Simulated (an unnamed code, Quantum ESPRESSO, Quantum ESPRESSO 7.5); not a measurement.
**Work function of Ir(100), 5 layers, one monolayer of Co on bridge sites**

Wanted: work functions and the surface dipole of Ir(100), 5 layers, one monolayer of Co on bridge sites at several levels.

Program: Quantum ESPRESSO 7.5. Level of theory: plane-wave DFT, PBE, GBRV ultrasoft pseudopotentials (geometry and cross-check by the unnamed code with PAW datasets; geometry under PBE). Results are calculated unless marked as measured.

This is a report of a sequence of runs, with most program output left out.

## Step 1: Set-up

The cell holds 6 atoms: 5 Ir and 1 Co. Cell: a = 2.715 Å, b = 2.715 Å, c = 26.680 Å, α = 90.0°, β = 90.0°, γ = 90.0°. It derives from Ir. Vacuum lies along c.

This run has no spin polarisation, although Co can carry a moment. A spin-polarised state was not tried and may lie lower.

## Step 2: Geometry from the unnamed code

The geometry comes first, from a plane-wave PAW code, so that the later runs on this slab share one structure.

input.yaml reads:

```yaml
crystal:
  lattice:
    - [2.7152900398, 0.0, 0.0]
    - [0.0, 2.7152900398, 0.0]
    - [0.0, 0.0, 26.68]
  atoms:
    - { symbol: Ir, position: [0.0, 0.0, 0.3110944528] }
    - { symbol: Ir, position: [0.5, 0.5, 0.3830584708] }
    - { symbol: Ir, position: [0.0, 0.0, 0.4550224888] }
    - { symbol: Ir, position: [0.5, 0.5, 0.5269865067] }
    - { symbol: Ir, position: [0.0, 0.0, 0.5989505247] }
    - { symbol: Co, position: [0.5, 0.0, 0.6851223773] }
kpoints:
  mp_grid: { grid: [10, 10, 1] }
hamiltonian:
  xc: pbe
scf:
  occupations: { method: fermi_dirac, width: 0.1 }
  convergence: { dr2_threshold: 1.0e-08 }
efield:
  axis: 3
  dipole_correction: true
  ramp_position: 0.97
  ramp_width: 0.04
relax:
  f_tol: 0.01
  constraints: [{ sites: [0, 1, 2] }]
output:
  write_potential: true
  write_density: true
  volumetric_format: npy
```

Command:

```sh
dft run input.yaml --threads 4 --pin off --max-ram 8192MiB --backend cpu --events-out ev --progress --plain --runs-dir out
```

Run time: 50 s. Hardware: 4 threads of Arm Neoverse V1, shared host; peak memory 0.74 GiB.

The steps of the relaxation:

| step | energy less that of the first step (eV) | largest force component (eV/Å) |
| --- | --- | --- |
| 1 | 0.0000 | 1.7480 |
| 2 | -0.3713 | 0.3917 |
| 3 | -0.3841 | 0.1857 |
| 4 | -0.3897 | 0.0067 |

The atoms that moved most (Å):

| atom | dx | dy | dz | length |
| --- | --- | --- | --- | --- |
| Co6 | 0.000 | 0.000 | -0.278 | 0.278 |
| Ir4 | 0.000 | 0.000 | 0.062 | 0.062 |
| Ir5 | 0.000 | 0.000 | 0.058 | 0.058 |

Final coordinates:

```cif
data_structure
_symmetry_space_group_name_H-M 'P 1'
_symmetry_Int_Tables_number 1
_cell_length_a 2.7153
_cell_length_b 2.7153
_cell_length_c 26.6800
_cell_angle_alpha 90.000
_cell_angle_beta 90.000
_cell_angle_gamma 90.000
_cell_volume 196.71
loop_
_atom_site_label
_atom_site_type_symbol
_atom_site_fract_x
_atom_site_fract_y
_atom_site_fract_z
_atom_site_occupancy
Ir1 Ir 0.00000 0.00000 0.31109 1
Ir2 Ir 0.50000 0.50000 0.38306 1
Ir3 Ir 0.00000 0.00000 0.45502 1
Ir4 Ir 0.50000 0.50000 0.52932 1
Ir5 Ir 0.00000 0.00000 0.60112 1
Co6 Co 0.50000 0.00000 0.67470 1
```

The relaxation lowers the energy by 65 meV an atom. Held were the atoms numbered 1, 2 and 3; the forces quoted are those on the free ones.

Numbers from this step:

* free energy: -64799.3527 eV
* energy at zero smearing: -64799.2142 eV
* smearing term TS: 0.2771 eV
* Fermi energy: 7.417 eV
* symmetry operations: 4
* work function of the upper face: 4.333 eV
* work function of the lower face: 5.550 eV
* dipole along the normal: 0.04957 e·Å

## Step 3: Ground state

A dipole correction (tefield, dipfield, eamp = 0) lets each face keep its own vacuum level; its ramp sits in the vacuum at emaxpos, and symmetry is switched off.

Level of this step: plane-wave DFT, PBE, GBRV ultrasoft pseudopotentials (Quantum ESPRESSO 7.5).

scf.in reads:

```
&control
  prefix = 'scf'
  outdir = './out'
  pseudo_dir = './pseudo'
  calculation = 'scf'
  tprnfor = .true.
  tefield = .true.
  dipfield = .true.
/
&system
  ibrav = 0
  nat = 6
  ntyp = 2
  ecutwfc = 40
  ecutrho = 200
  occupations = 'smearing'
  smearing = 'mv'
  degauss = 0.02
  edir = 3
  emaxpos = 0.97
  eopreg = 0.04
  eamp = 0.0
/
&electrons
  conv_thr = 1e-07
  mixing_beta = 0.4
  electron_maxstep = 120
  mixing_mode = 'local-TF'
/
ATOMIC_SPECIES
  Ir  192.2170  ir_pbe_v1.2.uspp.F.UPF
  Co  58.9332  co_pbe_v1.2.uspp.F.UPF
CELL_PARAMETERS angstrom
  2.71529003980000 0.00000000000000 0.00000000000000
  0.00000000000000 2.71529003980000 0.00000000000000
  0.00000000000000 0.00000000000000 26.68000000000000
ATOMIC_POSITIONS crystal
  Ir  0.000000000000 0.000000000000 0.311094452800
  Ir  0.500000000000 0.500000000000 0.383058470800
  Ir  0.000000000000 0.000000000000 0.455022488800
  Ir  0.500000000000 0.500000000000 0.529315707492
  Ir  0.000000000000 0.000000000000 0.601121331563
  Co  0.500000000000 0.000000000000 0.674704523082
K_POINTS automatic
  10 10 1 0 0 0
```

Command:

```sh
OMP_NUM_THREADS=1 mpirun -n 4 pw.x -nk 4 -in scf.in > scf.out
```

Numbers from this step:

```
free energy             : -16423.7900 eV
Fermi energy            : 7.077 eV
dipole along the normal : 0.04874 e·Å
```

The run needed 51 iterations to bring the estimated error under 1e-07 Ry; the largest force on any atom, held or free, is 0.85 eV/Å.

## Step 4: Electrostatic potential

The vacuum level is read from the electrostatic potential (plot_num = 11), averaged over planes.

pot.in reads:

```
&inputpp
  prefix = 'scf'
  outdir = './out'
  filplot = 'pot.dat'
  plot_num = 11
/
```

Command:

```sh
OMP_NUM_THREADS=1 mpirun -n 4 pp.x -in pot.in > pot.out
```

Numbers from this step:

```
work function of the upper face                                       : 4.346 eV
slope of the potential above                                          : 2.44e-4 eV/Å
upper vacuum line continued to the top atoms, over the Fermi level    : 4.345 eV
work function of the lower face                                       : 5.542 eV
slope of the potential below                                          : -1.31e-4 eV/Å
lower vacuum line continued to the bottom atoms, over the Fermi level : 5.542 eV
```

The potential energy, planar mean oscillates, so the rows of the table below give means over windows of 2 Å about each position, cut where the curve ends. Its maxima inside the range that stand out by 2 % of the span (Å: eV): 9.2: -3.91, 11.2: -4.36, 13.1: -3.47, 15.1: -4.40, 17.1: -1.10. Its minima: 8.3: -22.4, 10.2: -23.0, 12.1: -22.9, 14.1: -23.0, 16.0: -22.8, 18.0: -18.4.

Electrostatic potential energy of an electron, with the sawtooth; zero at the Fermi level. Table of potential energy, planar mean by z; means over each step:

| z (Å) | potential energy, planar mean (eV) |
| --- | --- |
| 1.00 | 5.52 |
| 3.00 | 5.54 |
| 5.00 | 5.52 |
| 7.00 | -0.0174 |
| 9.00 | -14.0 |
| 11.00 | -14.5 |
| 13.00 | -13.7 |
| 15.00 | -14.5 |
| 17.00 | -10.8 |
| 19.00 | -2.14 |
| 21.00 | 4.29 |
| 23.00 | 4.35 |
| 25.00 | 4.35 |

Electrostatic potential energy in the ca plane at fractional y = 0.000, with atoms of Ir and Co within 0.2 Å of it. With pseudopotentials it is smooth inside the atoms' cores, unlike the true potential.

Values in eV, 5 rows by 16 columns, each cell a mean:
```
-11   1 -30 -71  -6   1 -37 -66  -7  -5   3   4   4   4   4   4
 -2  -1  -6 -18  -1  -1  -8 -16 -26 -46   0   4   4   4   4   4
  0  -2  -1  -4   0  -2  -2  -4 -40 -67  -1   4   4   4   4   4
 -4   0 -14 -38  -2   0 -18 -35 -15 -25   1   4   4   4   4   4
-15   2 -37 -79  -8   1 -45 -74  -6  -1   3   4   4   4   4   4
```
Columns run along c (16.0 Å, from fractional 0.34 to 0.94 of the cell; values clipped at the 3rd and 97th percentile), rows up along a (2.7 Å). Atoms in or near the plane, at fractional coordinates: Ir at (0.46, 0.00), Ir at (0.60, 0.00), Co at (0.67, 0.50).

The vacuum is flat to 0.2 meV/Å, so its level is well defined. Inside the slab the curve depends on the local part of the pseudopotentials; only the vacuum level has a meaning of its own.

## Step 5: Macroscopic average

A running mean over one period damps the atomic wiggles and leaves the mean of this pseudopotential's potential.

avg.in reads:

```
1
pot.dat
1.0
556
3
3.6282741593
```

Command:

```sh
OMP_NUM_THREADS=1 average.x < avg.in > avg.out
```

This step gave:

```
average.x's running mean inside the slab, on the run's own zero                  : -7.048 eV
mean potential by an exact Fourier window inside the slab, on the run's own zero : -7.045 eV
```

The potential energy (planar mean) oscillates, so the rows of the table below give means over windows of 1.94 Å about each position, cut where the curve ends. Its maxima inside the range that stand out by 2 % of the span (Å: eV): 9.3: -3.87, 11.2: -4.37, 13.1: -3.48, 15.1: -4.33, 17.1: -1.10. Its minima: 8.3: -22.3, 10.2: -23.0, 12.1: -23.0, 14.2: -23.0, 16.0: -22.8, 18.0: -18.3.

Electrostatic potential energy of an electron, with the sawtooth; zero at the Fermi level; window 1.9200 Å. The potential energy by z; means over each step:

| z (Å) | planar mean (eV) | running mean (eV) |
| --- | --- | --- |
| 0.97 | 5.52 | 5.45 |
| 2.91 | 5.54 | 5.54 |
| 4.85 | 5.53 | 5.50 |
| 6.79 | 2.36 | 0.460 |
| 8.73 | -13.5 | -13.1 |
| 10.67 | -14.1 | -14.1 |
| 12.61 | -13.6 | -13.7 |
| 14.55 | -14.1 | -14.1 |
| 16.49 | -12.3 | -12.0 |
| 18.43 | -7.00 | -5.49 |
| 20.37 | 4.12 | 3.84 |
| 22.31 | 4.34 | 4.34 |
| 24.25 | 4.35 | 4.35 |
| 26.19 | 4.57 | 4.67 |

Where the running mean is not flat inside, average.x's window, rounded to the grid, doesn't match the spacings there.

## Step 6: Valence density

The density shows how far the electrons spill into the vacuum.

rho.in reads:

```
&inputpp
  prefix = 'scf'
  outdir = './out'
  filplot = 'rho.dat'
  plot_num = 0
/
```

Command:

```sh
OMP_NUM_THREADS=1 mpirun -n 4 pp.x -in rho.in > rho.out
```

Numbers from this step:

* electrons by integration: 92.00 e

Mean over planes. Valence density, planar mean against z:

| z (Å) | valence density, planar mean (e/Å³) |
| --- | --- |
| 4.5 | 9.8e-5 |
| 5.0 | 3.7e-4 |
| 5.5 | 0.00146 |
| 6.0 | 0.00563 |
| 6.5 | 0.0224 |
| 7.0 | 0.0876 |
| 7.5 | 0.397 |
| 8.0 | 1.47 |
| 8.5 | 1.49 |
| 9.0 | 0.675 |
| 9.5 | 0.644 |
| 10.0 | 1.51 |
| 10.5 | 1.49 |
| 11.0 | 0.575 |
| 11.5 | 0.775 |
| 12.0 | 1.46 |
| 12.5 | 1.40 |
| 13.0 | 0.491 |
| 13.5 | 0.791 |
| 14.0 | 1.44 |
| 14.5 | 1.38 |
| 15.0 | 0.513 |
| 15.5 | 0.997 |
| 16.0 | 1.37 |
| 16.5 | 1.15 |
| 17.0 | 0.369 |
| 17.5 | 0.749 |
| 18.0 | 3.03 |
| 18.5 | 0.695 |
| 19.0 | 0.0966 |
| 19.5 | 0.0269 |
| 20.0 | 0.00797 |
| 20.5 | 0.00242 |
| 21.0 | 7.4e-4 |
| 21.5 | 2.3e-4 |

Valence density in the ca plane at fractional y = 0.000, with atoms of Ir and Co within 0.2 Å of it. It is the smooth field of the valence electrons, not physical close to the nuclei.

Ten steps, logarithmic in the rise over the least value, from '0' (-5 e/Å³) to '9' (37 e/Å³), each cell a mean:
```
65555556666555555566665555555555555555555555
55555556666555555566655556555555555555555555
55555555555555555555555678655555555555555555
55555555555555555555555699755555555555555555
55555555555555555555555689755555555555555555
55555555665555555556655566555555555555555555
65555556666555555566665555555555555555555555
65555556436555555660565555555555555555555555
```
Columns run along c (16.0 Å, from fractional 0.34 to 0.94 of the cell), rows up along a (2.7 Å). Atoms in or near the plane, at fractional coordinates: Ir at (0.46, 0.00), Ir at (0.60, 0.00), Co at (0.67, 0.50).

The density integrates to 92.000 electrons, as the 92 of the input ask.

## Step 7: Projected density of states

projwfc.x splits the states by atom and orbital; the spilling says how much the atomic basis misses.

pdos.in reads:

```
&projwfc
  prefix = 'scf'
  outdir = './out'
  filpdos = 'pdos'
  Emin = -0.923
  Emax = 11.077
  DeltaE = 0.1
  ngauss = 0
  degauss = 0.01
/
```

Command:

```sh
OMP_NUM_THREADS=1 mpirun -n 4 projwfc.x -in pdos.in > pdos.out
```

Read from the output:

```
spilling of the projection : 0.001
```

Projected DOS an atom over height of the atomic layer and energy from the Fermi level. Columns are the atomic layers from the bottom up.

Ten even steps from '_' (0.01 states/eV) to '@' (4.02 states/eV), each cell a mean:
```
--------::--
--::::----**
--::::::::%%
==::::::::@@
==::::::::@@
==::::::::@@
==::--::::==
--....::..::
==::..::--..
----::--==::
--======--..
::--==--==..
::::::::--__
::----::==__
::::::::==..
..::..::::__
..==::--::__
..--::--::__
..------::__
__::::::..__
__..::....__
____________
```
Columns: height of the atomic layer (Å) from 8.3 to 18.0; rows upwards: energy from the Fermi level (eV) from -8.00 to 0.900.

The atomic orbitals miss 0.1 % of the occupied states; for empty states the projections can miss much more.

## Step 8: SCF with pw.x, with startingpot = atomic

A first try, with the settings that serve most slabs.

esm.try.in reads:

```
&control
  prefix = 'esm'
  outdir = './out'
  pseudo_dir = './pseudo'
  calculation = 'scf'
  tprnfor = .true.
/
&system
  ibrav = 0
  nat = 6
  ntyp = 2
  ecutwfc = 40
  ecutrho = 200
  occupations = 'smearing'
  smearing = 'mv'
  degauss = 0.02
  assume_isolated = 'esm'
  esm_bc = 'bc1'
/
&electrons
  conv_thr = 1e-07
  mixing_beta = 0.4
  electron_maxstep = 120
  mixing_mode = 'local-TF'
/
ATOMIC_SPECIES
  Ir  192.2170  ir_pbe_v1.2.uspp.F.UPF
  Co  58.9332  co_pbe_v1.2.uspp.F.UPF
CELL_PARAMETERS angstrom
  2.71529003980000 0.00000000000000 0.00000000000000
  0.00000000000000 2.71529003980000 0.00000000000000
  0.00000000000000 0.00000000000000 26.68000000000000
ATOMIC_POSITIONS crystal
  Ir  0.000000000000 0.000000000000 -0.181805035141
  Ir  0.500000000000 0.500000000000 -0.109841017141
  Ir  0.000000000000 0.000000000000 -0.037876999141
  Ir  0.500000000000 0.500000000000 0.036416219551
  Ir  0.000000000000 0.000000000000 0.108221843622
  Co  0.500000000000 0.000000000000 0.181805035141
K_POINTS automatic
  10 10 1 0 0 0
```

Command:

```sh
OMP_NUM_THREADS=1 mpirun -n 4 pw.x -nk 4 -in esm.try.in > esm.try.out
```

This try failed: “exit 1”.

The message is a late symptom: the SCF loop had diverged, with an estimated accuracy of 3.71e+04 Ry in its last cycle.

## Step 9: Ground state

A plain periodic run, loosely converged, makes a sound starting density. Its levels are not used.

esm.pre.in is the input of step 8 with these lines changed:

```diff
@@ -1,3 +1,3 @@
 &control
-  prefix = 'esm'
+  prefix = 'esm.pre'
   outdir = './out'
@@ -16,7 +16,5 @@
   degauss = 0.02
-  assume_isolated = 'esm'
-  esm_bc = 'bc1'
 /
 &electrons
-  conv_thr = 1e-07
+  conv_thr = 1e-05
   mixing_beta = 0.4
```

Command:

```sh
OMP_NUM_THREADS=1 mpirun -n 4 pw.x -nk 4 -in esm.pre.in > esm.pre.out
```

This step gave:

```
free energy : -16423.7922 eV
```

## Step 10: Self-consistent run: open boundaries by the effective screening medium

The run with open boundaries is repeated, now from the density of the periodic run.

The effective screening medium with bc1 puts vacuum on both sides and removes the images along the normal. The slab must sit about z = 0, symmetry is kept, and the .esm1 file holds the planar potential.

esm.in is the input of step 9 with these lines changed:

```diff
@@ -1,3 +1,3 @@
 &control
-  prefix = 'esm.pre'
+  prefix = 'esm'
   outdir = './out'
@@ -16,5 +16,7 @@
   degauss = 0.02
+  assume_isolated = 'esm'
+  esm_bc = 'bc1'
 /
 &electrons
-  conv_thr = 1e-05
+  conv_thr = 1e-07
   mixing_beta = 0.4
@@ -22,2 +24,3 @@
   mixing_mode = 'local-TF'
+  startingpot = 'file'
 /
```

Command:

```sh
cp -r out/esm.pre.save out/esm.save
OMP_NUM_THREADS=1 mpirun -n 4 pw.x -nk 4 -in esm.in > esm.out
```

This step gave:

| Item | Value |
| --- | --- |
| free energy | -16423.7900 eV |
| Fermi energy | -4.946 eV |
| vacuum line at the lower end of the cell, over the Fermi level | 5.538 eV |
| vacuum line at the upper end of the cell, over the Fermi level | 4.353 eV |

Electrostatic potential energy of an electron; zero at the Fermi level. Potential energy, planar mean against z:

| z (Å) | potential energy, planar mean (eV) |
| --- | --- |
| -13.0 | 5.54 |
| -12.5 | 5.54 |
| -12.0 | 5.54 |
| -11.5 | 5.54 |
| -11.0 | 5.54 |
| -10.5 | 5.54 |
| -10.0 | 5.54 |
| -9.5 | 5.54 |
| -9.0 | 5.54 |
| -8.5 | 5.53 |
| -8.0 | 5.52 |
| -7.5 | 5.48 |
| -7.0 | 5.33 |
| -6.5 | 4.72 |
| -6.0 | 2.40 |
| -5.5 | -7.37 |
| -5.0 | -21.5 |
| -4.5 | -17.8 |
| -4.0 | -4.49 |
| -3.5 | -11.8 |
| -3.0 | -22.8 |
| -2.5 | -16.1 |
| -2.0 | -4.29 |
| -1.5 | -14.5 |
| -1.0 | -23.0 |
| -0.5 | -13.5 |
| 0.0 | -3.48 |
| 0.5 | -14.8 |
| 1.0 | -23.0 |
| 1.5 | -13.3 |
| 2.0 | -4.59 |
| 2.5 | -17.2 |
| 3.0 | -22.3 |
| 3.5 | -9.46 |
| 4.0 | -1.13 |
| 4.5 | -11.0 |
| 5.0 | -16.9 |
| 5.5 | -2.69 |
| 6.0 | 2.43 |
| 6.5 | 3.76 |
| 7.0 | 4.18 |
| 7.5 | 4.30 |
| 8.0 | 4.34 |
| 8.5 | 4.35 |
| 9.0 | 4.35 |
| 9.5 | 4.35 |
| 10.0 | 4.35 |
| 10.5 | 4.35 |
| 11.0 | 4.35 |
| 11.5 | 4.35 |
| 12.0 | 4.35 |
| 12.5 | 4.35 |
| 13.0 | 4.35 |

The vacuum levels are read from the outermost 0.7 Å of the cell on either side.

The run needed 23 iterations to bring the estimated error under 1e-07 Ry; the largest force on any atom, held or free, is 0.85 eV/Å.

The upper level is 4.353 eV against 4.346 eV from the periodic run.

## Step 11: Self-consistent run, with startingpot = atomic

Level of this step: plane-wave DFT, vdW-DF-cx, GBRV ultrasoft pseudopotentials made under PBE (Quantum ESPRESSO 7.5). input_dft overrides the functional of the files.

gbrv-vdw-df-cx.try.in is the input of step 10 with these lines changed:

```diff
@@ -1,3 +1,3 @@
 &control
-  prefix = 'esm'
+  prefix = 'gbrv-vdw-df-cx'
   outdir = './out'
@@ -13,2 +13,3 @@
   ecutrho = 200
+  input_dft = 'vdw-df-cx'
   occupations = 'smearing'
@@ -24,3 +25,2 @@
   mixing_mode = 'local-TF'
-  startingpot = 'file'
 /
```

Command:

```sh
OMP_NUM_THREADS=1 mpirun -n 4 pw.x -nk 4 -in gbrv-vdw-df-cx.try.in > gbrv-vdw-df-cx.try.out
```

This try failed: “c_bands (1): too many bands are not converged”.

The message: “c_bands (1): too many bands are not converged”. The message is a late symptom: the SCF loop had diverged, with an estimated accuracy of 4.76e+04 Ry in its last cycle.

## Step 12: SCF with pw.x

gbrv-vdw-df-cx.pre.in is the input of step 11 with these lines changed:

```diff
@@ -1,3 +1,3 @@
 &control
-  prefix = 'gbrv-vdw-df-cx'
+  prefix = 'gbrv-vdw-df-cx.pre'
   outdir = './out'
@@ -17,7 +17,5 @@
   degauss = 0.02
-  assume_isolated = 'esm'
-  esm_bc = 'bc1'
 /
 &electrons
-  conv_thr = 1e-07
+  conv_thr = 1e-05
   mixing_beta = 0.4
```

Command:

```sh
OMP_NUM_THREADS=1 mpirun -n 4 pw.x -nk 4 -in gbrv-vdw-df-cx.pre.in > gbrv-vdw-df-cx.pre.out
```

Numbers from this step:

```
free energy  : -16407.8684 eV
Fermi energy : 6.907 eV
```

[end of part 1 of 3]

[Logs are printed without paths, hosts, clocks, repeated set-up lines and the standing remarks that a program may print on its own settings, such as how far it seeks lower states.]

[Hosts, paths, dates, database ids (printed as entryN), source tags and the programs' standing remarks are cut or masked in the printed files.]

[Maps of the electrostatic potential energy from the unnamed code leave out the sawtooth potential of an applied field or a dipole correction, so their vacuum need not be flat; planar profiles and work functions include it.]
